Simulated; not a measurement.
# Simulated STM of Ta2NOS MXene, 2 layers, AB, part 2 of 3

Wanted: filled- and empty-state images of Ta2NOS MXene, 2 layers, AB.

Plane-wave DFT, PBE-D4, built-in PAW (the session's first sound run).

So far. Step 2 (Relaxing the slab): The lattice constant a goes from 3.155 to 3.197 Å.

### 3. Band densities for the images

This step: plane-wave DFT, PBE-D4, built-in PAW; Tersoff-Hamann images.

In the Tersoff-Hamann model the current follows the density of the states between the Fermi level and the bias, at the tip's place. That density is a faint tail, so the mesh is dense, empty bands are added and converged tightly, and narrow windows give the spectrum.

The cell differs from the one that the last finished run ended in (c 59.016 → 30.289 Å).

Contents of input.yaml:

```yaml
crystal:
  lattice:
    - [3.1974763605, 0.0, 0.0]
    - [-1.5987381802, 2.7690957562, 0.0]
    - [0.0, 0.0, 30.2888135217]
  atoms:
    - { symbol: S, position: [0.3333333333, 0.6666666667, 0.2806316594] }
    - { symbol: Ta, position: [0.6666666667, 0.3333333333, 0.3340557267] }
    - { symbol: "N", position: [0.0, 0.0, 0.3750076189] }
    - { symbol: Ta, position: [0.3333333333, 0.6666666667, 0.4115573063] }
    - { symbol: O, position: [0.6666666667, 0.3333333333, 0.4459555975] }
    - { symbol: S, position: [0.6666666667, 0.3333333333, 0.5539922227] }
    - { symbol: Ta, position: [0.0, 0.0, 0.6073857233] }
    - { symbol: "N", position: [0.3333333333, 0.6666666667, 0.6483435816] }
    - { symbol: Ta, position: [0.6666666667, 0.3333333333, 0.6849119222] }
    - { symbol: O, position: [0.0, 0.0, 0.7193683406] }
kpoints:
  mp_grid: { grid: [24, 24, 1] }
hamiltonian:
  xc: pbe
  dispersion: d4
scf:
  occupations: { method: fermi_dirac, width: 0.05 }
  convergence: { dr2_threshold: 1.0e-09 }
  n_extra_bands: 18
efield:
  axis: 3
  dipole_correction: true
  ramp_position: 0.97
  ramp_width: 0.06
output:
  band_densities:
    - { e_range: [-1.2, 0] }
    - { e_range: [-2.0, 0] }
    - { e_range: [-2.8, 0] }
    - { e_range: [0, 1.2] }
    - { e_range: [0, 2.0] }
    - { e_range: [0, 2.8] }
    - { e_range: [-3.0, -2.8] }
    - { e_range: [-2.8, -2.6] }
    - { e_range: [-2.6, -2.4] }
    - { e_range: [-2.4, -2.2] }
    - { e_range: [-2.2, -2.0] }
    - { e_range: [-2.0, -1.8] }
    - { e_range: [-1.8, -1.6] }
    - { e_range: [-1.6, -1.4] }
    - { e_range: [-1.4, -1.2] }
    - { e_range: [-1.2, -1.0] }
    - { e_range: [-1.0, -0.8] }
    - { e_range: [-0.8, -0.6] }
    - { e_range: [-0.6, -0.4] }
    - { e_range: [-0.4, -0.2] }
    - { e_range: [-0.2, 0.0] }
    - { e_range: [0.0, 0.2] }
    - { e_range: [0.2, 0.4] }
    - { e_range: [0.4, 0.6] }
    - { e_range: [0.6, 0.8] }
    - { e_range: [0.8, 1.0] }
    - { e_range: [1.0, 1.2] }
    - { e_range: [1.2, 1.4] }
    - { e_range: [1.4, 1.6] }
    - { e_range: [1.6, 1.8] }
    - { e_range: [1.8, 2.0] }
    - { e_range: [2.0, 2.2] }
    - { e_range: [2.2, 2.4] }
    - { e_range: [2.4, 2.6] }
    - { e_range: [2.6, 2.8] }
    - { e_range: [2.8, 3.0] }
  band_residual_tolerance: 0.0001
  dos: { projected: true, e_range: [-5, 4] }
  write_potential: true
  write_density: true
  volumetric_format: npy
```

Launch:

```
$ dft run input.yaml --threads 4 --pin off --max-ram 6144MiB --backend cpu --events-out ev --progress --plain --runs-dir out
```

Numbers of over 12 decimals in the logs are rounded to 6 here.

What it wrote:

```text
[...]
Crystal: 10 atoms, lattice volume = 268.181 Å³
Basis set: ecut = 420 eV, 5297 PW (Γ)
Bands: 61, of which v1, the nominal top of the filled ones, is band 43 counted from 1 (42 counted from 0)
Symmetry: 6 space group operations
[...]
k-points: 61 of 576 (time reversal used)
[...]
SCF iter   1: F=—  HF=-43447.514995 eV  |F-HF|=—  |Δ(HF+E_count)|=         —  Δρ=4.16e-3  dr2=9.05e-2  ethr=1.77e-3  p=0.004 e·Å  D=2.71e-3 V/Å  ΔV_dip=-0.08 eV  dr2_dipole=3.71e-4  V_vac-E_F(+/−)=5.30/5.38 eV  ⟨swp⟩=7.7  Hψ=18074  notcnv=0  defer=381
efield: sawtooth ramp at fractional position 0.9700 (set: `efield.ramp_position`, or a place that a band, a saddle search or an elastic batch's reference lends), width 0.0600; the density the first Hamiltonian is built on has a dipole p = 0.004 e·Å; the dipole correction subtracts the counter field D = 2.71e-3 V/Å, which shifts the + side's vacuum level by -0.08 eV against the − side's; the planar-averaged density in the ramp window peaks in size at 3.7e-5 e/Å³
[...]
SCF iter   2: F=—  HF=-43447.514009 eV  |F-HF|=—  |Δ(HF+E_count)|=   9.86e-4  Δρ=2.15e-3  dr2=6.01e-2  ethr=1.05e-4  p=-0.005 e·Å  D=-3.38e-3 V/Å  ΔV_dip=0.10 eV  dr2_dipole=4.92e-3  V_vac-E_F(+/−)=4.93/4.83 eV  ⟨swp⟩=3.4  Hψ=7477  notcnv=0  defer=543
[...]
SCF iter   9: F=-43447.504919 eV  HF=-43447.504919 eV  |F-HF|=7.28e-11  |Δ(HF+E_count)|=   5.03e-9  Δρ=4.70e-7  dr2=4.78e-10  ethr=1.16e-12  p=0.003 e·Å  D=1.94e-3 V/Å  ΔV_dip=-0.06 eV  dr2_dipole=2.94e-12  V_vac-E_F(+/−)=5.02/5.08 eV  ⟨swp⟩=18.9  Hψ=22240  notcnv=0
SCF 1 converged in 9 iterations: F = -43447.504919 eV  dr2 = 4.78e-10
[...]
SCF converged after 9 iterations
Free energy (F): -43447.504919 eV
[...]
Internal energy: -43447.484307 eV  (E = F + TS)
E sigma→0 (E₀):  -43447.494613 eV
Entropy (-TS):   -0.020613 eV (-2.061 meV/atom)
Fermi energy:    4.946839 eV
Dipole field:    D = 0.001940 V/Å  (p = 0.002876 e·Å, saw-weighted, corrected)
Work function:   Φ+ = 5.0242 eV   Φ− = 5.0829 eV
Levels:          The Fermi level and band energies are counted from a zero that moves with the ramp; work functions are not
[...]
--- Band table (eV; the first three rows and the last of 61) ---
  k-point 0: bands = [... 39 lower, 3.2742, 3.7807, 3.7807, 3.7813, 3.7813, 4.3202, 4.3682, 5.8893, ... 14 higher]
  k-point 1: bands = [... 39 lower, 3.1548, 3.8445, 3.8484, 3.9273, 3.9325, 4.3769, 4.4282, 5.9049, ... 14 higher]
  k-point 2: bands = [... 39 lower, 2.9673, 3.7764, 3.7886, 4.1987, 4.2061, 4.5682, 4.6219, 5.9687, ... 14 higher]
  k-point 60: bands = [... 39 lower, 1.1369, 4.4996, 4.5094, 5.2367, 5.2378, 5.5010, 5.5046, 7.1590, ... 14 higher]
--- Band densities, each state counted as filled ---
  window                                       electrons  max residual (eV)  cut levels
  e_range: [-1.2, 0]                            3.243056             4.8e-6           0
  e_range: [-2, 0]                              5.486111             4.8e-6           0
  e_range: [-2.8, 0]                            8.402778             4.8e-6           0
  e_range: [0, 1.2]                             4.201389             3.4e-5           0
  e_range: [0, 2]                              10.736111             3.5e-5           0
  e_range: [0, 2.8]                            14.805556             3.5e-5           0
  e_range: [-3, -2.8]                           0.687500             3.5e-6           0
  e_range: [-2.8, -2.6]                         0.812500             3.8e-6           0
  e_range: [-2.6, -2.4]                         0.739583             3.2e-6           0
  e_range: [-2.4, -2.2]                         0.781250             3.7e-6           0
  e_range: [-2.2, -2]                           0.583333             3.6e-6           0
  e_range: [-2, -1.8]                           0.583333             3.6e-6           0
  e_range: [-1.8, -1.6]                         0.576389             3.8e-6           0
  e_range: [-1.6, -1.4]                         0.500000             3.0e-6           0
  e_range: [-1.4, -1.2]                         0.583333             3.7e-6           0
  e_range: [-1.2, -1]                           0.722222             4.0e-6           0
  e_range: [-1, -0.8]                           0.291667             3.2e-6           0
  e_range: [-0.8, -0.6]                         0.711806             3.8e-6           0
  e_range: [-0.6, -0.4]                         0.559028             4.0e-6           0
  e_range: [-0.4, -0.2]                         0.395833             3.7e-6           0
  e_range: [-0.2, 0]                            0.562500             4.8e-6           0
  e_range: [0, 0.2]                             0.437500             2.6e-5           0
  e_range: [0.2, 0.4]                           0.597222             2.0e-5           0
  e_range: [0.4, 0.6]                           0.472222             3.3e-5           0
  e_range: [0.6, 0.8]                           0.687500             3.3e-5           0
  e_range: [0.8, 1]                             0.506944             3.4e-5           0
  e_range: [1, 1.2]                             1.500000             3.4e-5           0
  e_range: [1.2, 1.4]                           1.791667             3.5e-5           0
  e_range: [1.4, 1.6]                           1.701389             3.2e-5           0
  e_range: [1.6, 1.8]                           2.020833             3.5e-5           0
  e_range: [1.8, 2]                             1.020833             3.3e-5           0
  e_range: [2, 2.2]                             0.979167             3.4e-5           0
  e_range: [2.2, 2.4]                           0.618056             3.4e-5           0
  e_range: [2.4, 2.6]                           0.944444             3.3e-5           0
  e_range: [2.6, 2.8]                           1.527778             3.2e-5           0
  e_range: [2.8, 3]                             1.993056             3.4e-5           0
```

The job ended after 35 s (4 threads of Arm Neoverse V2, shared host; peak memory 1.4 GiB).

In the SCF lines HF is the Harris–Foulkes energy and dr2 the Hartree energy of the density residual, in eV; the loop may stop once dr2 is under the threshold and the program's other checks hold. Hψ counts applications of the Hamiltonian.

This step gave:

| Quantity | Value |
| --- | --- |
| energy at zero smearing | -43447.4946 eV |
| work function, upper face | 5.024 eV |
| work function, lower face | 5.083 eV |
| dipole along the normal | 0.002876 e·Å |
| decay constant at -1.2 V | 1.333 Å⁻¹ |
| decay constant at -2 V | 1.383 Å⁻¹ |
| decay constant at -2.8 V | 1.404 Å⁻¹ |
| decay constant at +1.2 V | 1.214 Å⁻¹ |
| decay constant at +2 V | 1.105 Å⁻¹ |
| decay constant at +2.8 V | 0.9118 Å⁻¹ |
| step between the vacuum levels | -0.05877 eV |

Tip height over the top atom over a1 and a2. Constant current at the density 3.771e-05 e/Å^3, sample bias +1.2 V.

Values in Å, 12 rows by 16 columns, each cell a mean:
```
2.57 2.55 2.53 2.50 2.47 2.44 2.42 2.42 2.42 2.43 2.45 2.48 2.51 2.54 2.56 2.57
2.55 2.52 2.48 2.44 2.39 2.36 2.33 2.33 2.35 2.38 2.43 2.47 2.51 2.54 2.56 2.56
2.52 2.48 2.42 2.37 2.30 2.26 2.25 2.26 2.31 2.36 2.43 2.48 2.52 2.54 2.55 2.54
2.49 2.44 2.37 2.30 2.24 2.20 2.21 2.25 2.33 2.39 2.46 2.50 2.54 2.55 2.55 2.53
2.47 2.41 2.34 2.28 2.22 2.22 2.26 2.31 2.39 2.45 2.51 2.54 2.56 2.56 2.55 2.52
2.46 2.41 2.34 2.30 2.28 2.29 2.35 2.40 2.47 2.51 2.55 2.57 2.58 2.57 2.55 2.52
2.46 2.42 2.38 2.36 2.36 2.39 2.44 2.48 2.53 2.56 2.59 2.60 2.59 2.58 2.55 2.52
2.48 2.45 2.43 2.43 2.45 2.47 2.51 2.54 2.57 2.59 2.60 2.61 2.60 2.58 2.55 2.52
2.51 2.50 2.49 2.49 2.51 2.52 2.55 2.57 2.59 2.60 2.60 2.60 2.59 2.57 2.55 2.53
2.54 2.54 2.54 2.54 2.54 2.55 2.56 2.57 2.58 2.58 2.58 2.58 2.57 2.56 2.55 2.54
2.56 2.56 2.56 2.55 2.55 2.54 2.54 2.54 2.55 2.55 2.54 2.54 2.54 2.55 2.55 2.56
2.57 2.57 2.56 2.54 2.52 2.51 2.50 2.49 2.49 2.49 2.50 2.51 2.52 2.54 2.56 2.57
```
Columns: a1 from 0 to 0.958; rows upwards: a2 from 0 to 0.958.

Tip height over the top atom over a1 and a2. Constant current at the density 1.975e-04 e/Å^3, sample bias +2.8 V.

Ten even steps from '_' (2.37 Å) to '@' (2.64 Å):
```
------------------============------------------
------::::::::::--------------::::::::::--------
----::::::::::::::::::::::::::::::::::::--------
----::::..........................::::----------
----::::......____________......::::------------
----::::....______________....::::----==========
==--::::..________________..::::--======++++====
==----::..______________..::----==++++++++++++++
====--::..____________..::--====++************++
++==--::..__________..::--==++++**##########**++
++==--::..________..::--==++**######%%%%######**
++==--::..______..::--==++**####%%%%%%%%%%####**
++==--::........::--==++**##%%%%@@@@@@@@%%%%##**
++==--::......::--==++**##%%%%@@@@@@@@@@%%%%##**
==--::::....::::--==++####%%@@@@@@@@@@@@%%####++
==--::::..::::--==++**##%%@@@@@@@@@@@@@@%%##**++
==--::::::::--==++**####%%@@@@@@@@@@@@%%####**++
----::::::----==++**##%%%%@@@@@@@@@@%%%%##**++==
----::::----====++**##%%%%@@@@@@@@%%%%##**++====
------------==++++**####%%%%%%%%%%####**++++==--
------------==++++**######%%%%######**++++==----
------------====++****##########****++====------
------------====++++++********++++++====--------
--------------======++++++++++======------------
```
Columns: a1 from 0 to 0.958; rows upwards: a2 from 0 to 0.958.

Tip height over the top atom over a1 and a2. Constant current at the density 1.002e-04 e/Å^3, sample bias +2 V.

Values in Å, 12 rows by 16 columns, each cell a mean:
```
2.45 2.45 2.44 2.44 2.44 2.45 2.46 2.47 2.47 2.46 2.45 2.44 2.44 2.44 2.45 2.46
2.45 2.44 2.42 2.40 2.40 2.40 2.40 2.40 2.40 2.40 2.40 2.41 2.43 2.45 2.46 2.46
2.46 2.43 2.40 2.38 2.36 2.35 2.35 2.35 2.36 2.38 2.41 2.43 2.46 2.47 2.48 2.47
2.47 2.44 2.40 2.37 2.34 2.33 2.33 2.35 2.38 2.42 2.46 2.49 2.51 2.52 2.52 2.50
2.50 2.46 2.41 2.37 2.34 2.34 2.36 2.39 2.44 2.48 2.53 2.55 2.57 2.57 2.56 2.54
2.51 2.46 2.41 2.37 2.35 2.37 2.41 2.46 2.51 2.55 2.59 2.61 2.62 2.61 2.59 2.56
2.50 2.45 2.40 2.38 2.38 2.42 2.47 2.52 2.57 2.61 2.64 2.65 2.65 2.63 2.60 2.56
2.48 2.44 2.40 2.40 2.43 2.47 2.52 2.57 2.62 2.64 2.66 2.66 2.65 2.63 2.58 2.54
2.46 2.43 2.42 2.43 2.47 2.50 2.56 2.60 2.63 2.65 2.66 2.65 2.63 2.60 2.55 2.51
2.45 2.44 2.44 2.46 2.49 2.52 2.57 2.60 2.62 2.63 2.63 2.62 2.59 2.56 2.51 2.48
2.45 2.45 2.46 2.47 2.49 2.52 2.55 2.58 2.59 2.59 2.58 2.56 2.53 2.50 2.48 2.46
2.46 2.46 2.46 2.46 2.48 2.49 2.52 2.53 2.54 2.53 2.51 2.50 2.47 2.46 2.46 2.46
```
Columns: a1 from 0 to 0.958; rows upwards: a2 from 0 to 0.958.

Tip height over the top atom over a1 and a2. Constant current at the density 3.903e-07 e/Å^3, sample bias -1.2 V.

Ten even steps from '0' (3.965 Å) to '9' (4.060 Å):
```
999876543211112345678999
998765432111112345678999
887654321100112345678899
876543211000112345678888
665432210000122345667777
554322100000122345566666
443211000000112344555555
332110000000112334444444
221100000000112233333333
111000000000111222222222
111000000001111111221111
111111111111111111111111
111112211111110000000011
122222222211100000000011
233333333221100000000112
344444443321100000001123
455555544321100000011234
566666554322100000122345
677776654322100001223456
888887654321100011234567
899887654321100112345678
999987654321111123456789
999987654321111234567899
999886543211111234568899
```
Columns: a1 from 0 to 0.958; rows upwards: a2 from 0 to 0.958.

Density over a1 and a2. Constant height 4 Å over the top atom, sample bias -2 V.

Values in units of 1e-7 e/Å³, 12 rows by 16 columns, each cell a mean:
```
7.3 7.2 6.9 6.6 6.3 6.1 5.9 5.8 5.8 5.9 6.2 6.4 6.7 7.0 7.2 7.3
7.0 6.9 6.6 6.4 6.1 5.9 5.8 5.8 5.9 6.0 6.3 6.5 6.8 7.0 7.1 7.1
6.6 6.5 6.2 6.1 5.9 5.8 5.7 5.8 5.9 6.0 6.3 6.4 6.6 6.7 6.8 6.7
6.2 6.1 5.9 5.9 5.8 5.7 5.7 5.8 5.9 6.0 6.1 6.2 6.3 6.4 6.3 6.3
5.9 5.8 5.8 5.8 5.7 5.7 5.7 5.8 5.8 5.8 5.9 5.9 6.0 6.0 5.9 5.9
5.7 5.8 5.8 5.8 5.8 5.8 5.8 5.8 5.7 5.7 5.6 5.6 5.6 5.6 5.7 5.7
5.8 5.9 6.0 6.0 6.0 6.0 5.9 5.8 5.6 5.5 5.4 5.4 5.4 5.5 5.6 5.7
6.1 6.2 6.3 6.3 6.2 6.1 5.9 5.8 5.6 5.4 5.3 5.3 5.4 5.5 5.7 5.9
6.5 6.6 6.6 6.6 6.4 6.2 6.0 5.8 5.5 5.4 5.4 5.4 5.5 5.7 6.0 6.2
6.9 7.0 6.9 6.8 6.6 6.3 6.0 5.8 5.5 5.5 5.5 5.6 5.8 6.1 6.4 6.7
7.2 7.2 7.1 6.9 6.6 6.3 6.0 5.8 5.6 5.6 5.7 5.9 6.2 6.5 6.8 7.1
7.4 7.3 7.1 6.9 6.5 6.2 5.9 5.8 5.7 5.7 5.9 6.2 6.5 6.8 7.1 7.3
```
Columns: a1 from 0 to 0.958; rows upwards: a2 from 0 to 0.958.

Local density of states 4 A over the top atom against energy, zero at the Fermi level; values in e/(Å³ eV):

```
energy (eV)  mean over the cell  over O (atom 10)  over Ta (atom 9)  over N (atom 8)
      -2.90              5.7e-8            7.0e-8            5.0e-8           5.2e-8
      -2.50              1.9e-7            2.2e-7            1.6e-7           1.8e-7
      -2.10              2.1e-7            2.8e-7            1.5e-7           2.1e-7
      -1.70              2.8e-7            3.7e-7            2.1e-7           2.8e-7
      -1.30              3.1e-7            3.7e-7            2.6e-7           3.0e-7
      -0.90              8.5e-8            1.3e-7            5.6e-8           6.9e-8
      -0.50              3.4e-7            3.8e-7            3.4e-7           3.1e-7
      -0.10              5.3e-7            6.2e-7            5.0e-7           4.8e-7
       0.10              6.3e-7            7.0e-7            6.1e-7           5.9e-7
       0.50              6.4e-7            7.0e-7            6.5e-7           5.6e-7
       0.90              6.1e-7            6.3e-7            6.8e-7           5.2e-7
       1.30              1.3e-6            1.1e-6            1.6e-6           1.1e-6
       1.70              4.0e-6            3.7e-6            4.4e-6           4.0e-6
       2.10              2.1e-6            1.6e-6            2.8e-6           1.9e-6
       2.50              6.0e-7            6.1e-7            7.1e-7           4.9e-7
       2.90              9.8e-5            9.9e-5            9.7e-5           9.8e-5
```

States from 0 to 2.8 eV. The planar mean of the window's density by height over the top atom:

```
height over the top atom (Å)  planar mean of the window's density (e/Å³)
                        1.50                                     0.00189
                        1.75                                     0.00102
                        2.00                                      5.7e-4
                        2.25                                      3.3e-4
                        2.50                                      2.0e-4
                        2.75                                      1.2e-4
                        3.00                                      7.3e-5
                        3.25                                      4.5e-5
                        3.50                                      2.8e-5
                        3.75                                      1.8e-5
                        4.00                                      1.1e-5
                        4.25                                      7.2e-6
                        4.50                                      4.6e-6
                        4.75                                      3.0e-6
                        5.00                                      1.9e-6
                        5.25                                      1.2e-6
                        5.50                                      8.1e-7
                        5.75                                      5.3e-7
                        6.00                                      3.5e-7
                        6.25                                      2.3e-7
                        6.50                                      1.5e-7
                        6.75                                      1.0e-7
```

Projected DOS per atom over height of the atomic layer and energy from the Fermi level. Layers: S Ta N Ta O S Ta N Ta O from below.

Values in states/eV, 22 rows by 10 columns, each cell a mean:
```
0.31 1.10 0.22 0.52 0.14 0.30 1.07 0.21 0.51 0.14
0.45 1.84 0.07 0.78 0.14 0.42 1.81 0.08 0.78 0.14
0.59 2.41 0.08 1.23 0.24 0.61 2.46 0.09 1.29 0.26
0.22 1.13 0.17 1.01 0.15 0.22 1.12 0.17 1.00 0.15
0.12 0.81 0.19 0.95 0.10 0.12 0.81 0.19 0.95 0.10
0.14 1.10 0.34 2.27 0.15 0.14 1.10 0.34 2.29 0.15
0.18 1.14 0.40 2.09 0.17 0.18 1.14 0.40 2.08 0.16
0.10 0.61 0.23 1.08 0.10 0.09 0.60 0.22 1.05 0.10
0.10 0.43 0.11 0.56 0.08 0.10 0.43 0.11 0.56 0.08
0.14 0.48 0.10 0.51 0.11 0.14 0.48 0.10 0.51 0.11
0.16 0.42 0.08 0.41 0.10 0.16 0.43 0.08 0.41 0.10
0.24 0.37 0.11 0.47 0.10 0.24 0.37 0.11 0.47 0.10
0.27 0.51 0.10 0.48 0.13 0.27 0.51 0.10 0.48 0.13
0.30 0.45 0.08 0.36 0.16 0.30 0.45 0.08 0.35 0.15
0.46 0.46 0.07 0.26 0.16 0.46 0.46 0.07 0.26 0.16
0.95 0.60 0.08 0.14 0.10 0.95 0.60 0.08 0.14 0.10
1.08 0.49 0.09 0.07 0.08 1.10 0.49 0.09 0.07 0.08
1.16 0.33 0.16 0.05 0.15 1.18 0.34 0.17 0.04 0.14
1.51 0.44 0.34 0.10 0.48 1.48 0.47 0.33 0.08 0.47
0.82 0.39 0.11 0.05 0.23 0.73 0.35 0.10 0.04 0.22
0.74 0.40 0.24 0.12 0.71 0.69 0.41 0.27 0.13 0.88
0.78 0.60 0.51 0.30 1.96 0.80 0.59 0.49 0.33 1.95
```
Columns: height of the atomic layer (Å) from 8.5 to 21.8 (not evenly spaced); rows upwards: energy from the Fermi level (eV) from -4.97 to 3.92.

Band density in the ca plane at fractional y = 0.333, with atoms of Ta and O and S within 0.2 Å of it.

Values in Å⁻³, 5 rows by 16 columns, each cell a mean:
```
0.00 0.00 0.00 0.01 0.04 0.06 0.03 0.02 0.03 0.01 0.01 0.03 0.03 0.02 0.04 0.06
0.00 0.00 0.00 0.01 0.07 0.06 0.05 0.01 0.12 0.03 0.01 0.03 0.02 0.01 0.05 0.08
0.00 0.00 0.00 0.01 0.04 0.06 0.03 0.02 0.03 0.01 0.01 0.03 0.03 0.02 0.04 0.07
0.00 0.00 0.01 0.02 0.02 0.03 0.02 0.04 0.02 0.00 0.00 0.01 0.01 0.04 0.02 0.03
0.00 0.00 0.01 0.02 0.01 0.02 0.02 0.04 0.02 0.00 0.00 0.01 0.01 0.04 0.02 0.03
```
Columns run along c (16.0 Å, from fractional 0.16 to 0.69 of the cell), rows up along a (3.2 Å). Atoms in or near the plane, at fractional coordinates: Ta at (0.33, 0.67), O at (0.45, 0.67), S at (0.55, 0.67), Ta at (0.68, 0.67).

Band density in the ca plane at fractional y = 0.333, with atoms of Ta and O and S within 0.2 Å of it.

Values in Å⁻³, 5 rows by 16 columns, each cell a mean:
```
0.06 0.03 0.05 0.02 0.01 0.07 0.06 0.03 0.06 0.10 0.07 0.01 0.00 0.00 0.00 0.00
0.09 0.02 0.23 0.07 0.02 0.07 0.04 0.02 0.08 0.12 0.11 0.02 0.00 0.00 0.00 0.00
0.06 0.03 0.05 0.02 0.01 0.07 0.06 0.03 0.06 0.10 0.07 0.01 0.00 0.00 0.00 0.00
0.04 0.06 0.03 0.00 0.00 0.02 0.03 0.06 0.03 0.04 0.02 0.01 0.00 0.00 0.00 0.00
0.04 0.06 0.02 0.00 0.00 0.01 0.03 0.07 0.03 0.04 0.02 0.01 0.00 0.00 0.00 0.00
```
Columns run along c (16.0 Å, from fractional 0.36 to 0.89 of the cell), rows up along a (3.2 Å). Atoms in or near the plane, at fractional coordinates: O at (0.45, 0.67), S at (0.55, 0.67), Ta at (0.68, 0.67).

(Continued in part 3 of 3.)

[Logs are printed without paths, hosts, clocks, repeated set-up lines and the standing remarks that a program may print on its own settings, such as how far it seeks lower states.]

[Hosts, paths, dates, database ids (printed as entryN), source tags and the programs' standing remarks are cut or masked in the printed files.]
